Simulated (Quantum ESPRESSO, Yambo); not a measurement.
# Converging GW for P (buckled honeycomb monolayer) in Yambo, part 2 of 2

What does each rung of G0W0 on P (buckled honeycomb monolayer) buy?

Quantum ESPRESSO 7.5 and Yambo 5.3.0; PBE and many-body steps on it, plane waves. Known limits of the many-body steps: not at the basis limit.

So far. Step 2 (Empty states on the mesh, 12×12×1 mesh, 178 bands): On this mesh the gap is 1.930 eV. Step 4 (40 bands, 95.2 eV): The gap on the mesh goes from 1.93 eV to 3.30 eV, a correction of +1.37 eV.

### 5. 85 bands, 129.3 eV

Level of this step: G0W0 on PBE, plane waves, norm-conserving pseudopotentials (Yambo).

Contents of gw2.in:

```
HF_and_locXC
gw0
dyson
ppa
em1d
rim_cut
rim_w
RandQpts= 3000000
RandGvec= 100 RL
CUTGeo= "slab z"
RandGvecW= 9 RL
EXXRLvcs= 36 Ry
VXCRLvcs= 144 Ry
Chimod= "HARTREE"
% BndsRnXp
 1 | 85 |
%
NGsBlkXp= 9.5 Ry
% LongDrXp
 1 | 1 | 0 |
%
% GbndRnge
 1 | 85 |
%
DysSolver= "n"
ExtendOut
PPAPntXp= 27.21138 eV
% QPkrange
 13 | 13 | 4 | 7 |
 5 | 5 | 4 | 7 |
 1 | 1 | 4 | 7 |
%
```

Launch:

```console
OMP_NUM_THREADS=1 mpirun -n 4 yambo -F gw2.in -J gw2 -C gw2 > gw2.log
```

The log of the run:

```text
 Yambo, version 5.3.0

 [02] CORE Variables Setup
 =========================

  [... cell, symmetries and grids as in the set-up ...]

  [02.05] Energies & Occupations
  ==============================

  [X] === General ===
  [X] Electronic Temperature                        :  0.000000  0.000000 [eV K]
  [X] Bosonic    Temperature                        :  0.000000  0.000000 [eV K]
  [X] Finite Temperature mode                       : no
  [X] El. density                                   :  0.76509E+23 [cm-3]
  [X] Fermi Level                                   : -2.543191 [eV]

  [X] === Gaps and Widths ===
  [X] Conduction Band Min                           :  1.930210 [eV]
  [X] Valence Band Max                              :  0.000000 [eV]
  [X] Filled Bands                                  :   5
  [X] Empty Bands                                   :    6  178
  [X] Direct Gap                                    :  2.196881 [eV]
  [X] Direct Gap localized at k                     :   5
  [X] Indirect Gap                                  :  1.930210 [eV]
  [X] Indirect Gap between kpts                     :  13   5
  [X] Last valence band width                       :  1.723061 [eV]
  [X] 1st conduction band width                     :  1.801183 [eV]

 [03] Transferred momenta grid and indexing
 ==========================================

 IBZ Q-points                                      :  19
 BZ  Q-points                                      :  144

 K/Q-points units:
 rlu = crystal or reduced units; cc = cartesian coordinates; iku = interal k-units

 Q [ 1]         [rlu]:  0.000000  0.000000  0.000000
 Q [ 2]         [rlu]: -0.10662E-16  0.83333E-01   0.0000
 Q [ 3]         [rlu]: -0.21324E-16  0.16667       0.0000
[...]
< -Wc [Q = 15] > 0.105423E-3 0.105172E-3 * < -Wc [Q = 16] > 0.668760E-4 0.667711E-4
   < -Wc [Q = 17] > 0.111334E-3 0.111087E-3 * < -Wc [Q = 18] > 0.725134E-4 0.724089E-4
   < -Wc [Q = 19] > 0.500460E-4 0.499794E-4

  Comparison between head Wc = W - v averages: < Wc > [au] RIM-W/RIM

   < -Wc [G = 1,G`=0] > 0.161827E-1 0.184838E-4 * < -Wc [G = 2,G`=0] >-0.661293E-3  0.00000
   < -Wc [G = 3,G`=0] >-0.661282E-3  0.00000 * < -Wc [G = 4,G`=0] > 0.126377E-4  0.00000
   < -Wc [G = 5,G`=0] > 0.126368E-4  0.00000 * < -Wc [G = 6,G`=0] > 0.178176E-4  0.00000
   < -Wc [G = 7,G`=0] > 0.178201E-4  0.00000 * < -Wc [G = 8,G`=0] >-0.329270E-5  0.00000
   < -Wc [G = 9,G`=0] >-0.329284E-5  0.00000

 [10] G0W0 (W PPA)
 =================

 [  GW  ] Bands range     :    1   85
 [GW/PPA] G damping       :  0.100000 [eV]

 QP @ state[ 1 ] K range:  1  1
 QP @ state[ 1 ] b range:   4   7
 QP @ state[ 2 ] K range:   5   5
 QP @ state[ 2 ] b range:   4   7
 QP @ state[ 3 ] K range:  13  13
 QP @ state[ 3 ] b range:   4   7

  Sc/G bands                                       :    1   85
  Sc/G damping                                     :  0.100000 ev
  Sc bands terminator                              : no
  Sx RL components                                 :   3189

  QP @ state[ 1 ] K range                          :  1  1
  QP @ state[ 1 ] b range                          :   4   7
  QP @ state[ 2 ] K range                          :   5   5
  QP @ state[ 2 ] b range                          :   4   7
  QP @ state[ 3 ] K range                          :  13  13
  QP @ state[ 3 ] b range                          :   4   7
  GF energies kind                                 : Perdew, Burke & Ernzerhof(X)+Perdew, Burke & Ernzerhof(C)
  GF WF`s kind                                     : Perdew, Burke & Ernzerhof(X)+Perdew, Burke & Ernzerhof(C)
  Xs energies kind                                 : Perdew, Burke & Ernzerhof(X)+Perdew, Burke & Ernzerhof(C)
  Xs WF`s kind                                     : Perdew, Burke & Ernzerhof(X)+Perdew, Burke & Ernzerhof(C)

 [14] Game Over & Game summary
```

Numbers from this step:

- G0W0 gap on the points computed: 3.306 eV
- starting gap on the mesh: 1.930 eV
- k of the valence top: 0, 0, 0
- k of the conduction bottom: 0, 0.3333, 0
- least direct G0W0 gap on the computed points: 3.704 eV
- Z at the valence top: 0.7585
- Z at the conduction bottom: 0.7685

Against G0W0 in Yambo (12×12×1 mesh, 40 bands, screening to 95.2 eV, Godby-Needs plasmon pole), the gap moves by +0.008 eV.

### 6. 178 bands, 163.3 eV

gw3.in, as its differences from gw2.in of step 5:

```diff
@@ -15,5 +15,5 @@
 % BndsRnXp
- 1 | 85 |
+ 1 | 178 |
 %
-NGsBlkXp= 9.5 Ry
+NGsBlkXp= 12 Ry
 % LongDrXp
@@ -22,3 +22,3 @@
 % GbndRnge
- 1 | 85 |
+ 1 | 178 |
 %
```

Launch:

```console
OMP_NUM_THREADS=1 mpirun -n 4 yambo -F gw3.in -J gw3 -C gw3 > gw3.log
```

The log of the run:

```text
 Yambo, version 5.3.0

 [02] CORE Variables Setup
 =========================

  [... cell, symmetries and grids as in the set-up ...]

  [02.05] Energies & Occupations
  ==============================

  [X] === General ===
  [X] Electronic Temperature                        :  0.000000  0.000000 [eV K]
  [X] Bosonic    Temperature                        :  0.000000  0.000000 [eV K]
  [X] Finite Temperature mode                       : no
  [X] El. density                                   :  0.76509E+23 [cm-3]
[...]
QP @ state[ 2 ] b range                          :   4   7
  QP @ state[ 3 ] K range                          :  13  13
  QP @ state[ 3 ] b range                          :   4   7
  GF energies kind                                 : Perdew, Burke & Ernzerhof(X)+Perdew, Burke & Ernzerhof(C)
  GF WF`s kind                                     : Perdew, Burke & Ernzerhof(X)+Perdew, Burke & Ernzerhof(C)
  Xs energies kind                                 : Perdew, Burke & Ernzerhof(X)+Perdew, Burke & Ernzerhof(C)
  Xs WF`s kind                                     : Perdew, Burke & Ernzerhof(X)+Perdew, Burke & Ernzerhof(C)

 [14] Game Over & Game summary
```

Numbers from this step:

* G0W0 gap on the points computed: 3.341 eV
* starting gap on the mesh: 1.930 eV
* k of the valence top: 0, 0, 0
* k of the conduction bottom: 0, 0.3333, 0
* least direct G0W0 gap on the computed points: 3.684 eV

Against G0W0 in Yambo (12×12×1 mesh, 85 bands, screening to 129.3 eV, Godby-Needs plasmon pole), the gap moves by +0.035 eV.

### 7. Side by side

```
                run     mesh  bands  screening cutoff (eV)  DFT gap (eV)  gap on the mesh (eV)  direct (eV)
  40 bands, 95.2 eV  12×12×1     40                   95.2         1.930                 3.297        3.732
 85 bands, 129.3 eV  12×12×1     85                  129.3         1.930                 3.306        3.704
178 bands, 163.3 eV  12×12×1    178                  163.3         1.930                 3.341        3.684
```

### 8. Summary of results

| Property | Result |
| --- | --- |
| 40 bands, 95.2 eV | 3.297 eV |
| 85 bands, 129.3 eV | 3.306 eV |
| 178 bands, 163.3 eV | 3.341 eV |
| known limits | not at the basis limit |

**Reading.** From the first rung to the last the gap moves by +0.04 eV. The steps are not yet shrinking, so no limit is drawn. In the G0W0 runs levels were corrected at 3 k points alone, so a gap called «on the mesh» is the least over those, and an edge elsewhere would be missed.

[Paths, hosts, dates, memory and timing lines, banners, echoed tables and standing remarks are left out of the program output.]

[Logs are printed without paths, hosts, clocks, repeated set-up lines and the standing remarks that a program may print on its own settings, such as how far it seeks lower states.]

[Runs of the session that timed out or met a known fault of the program may be left out.]

[Hosts, paths, dates, database ids (printed as entryN), source tags and the programs' standing remarks are cut or masked in the printed files.]
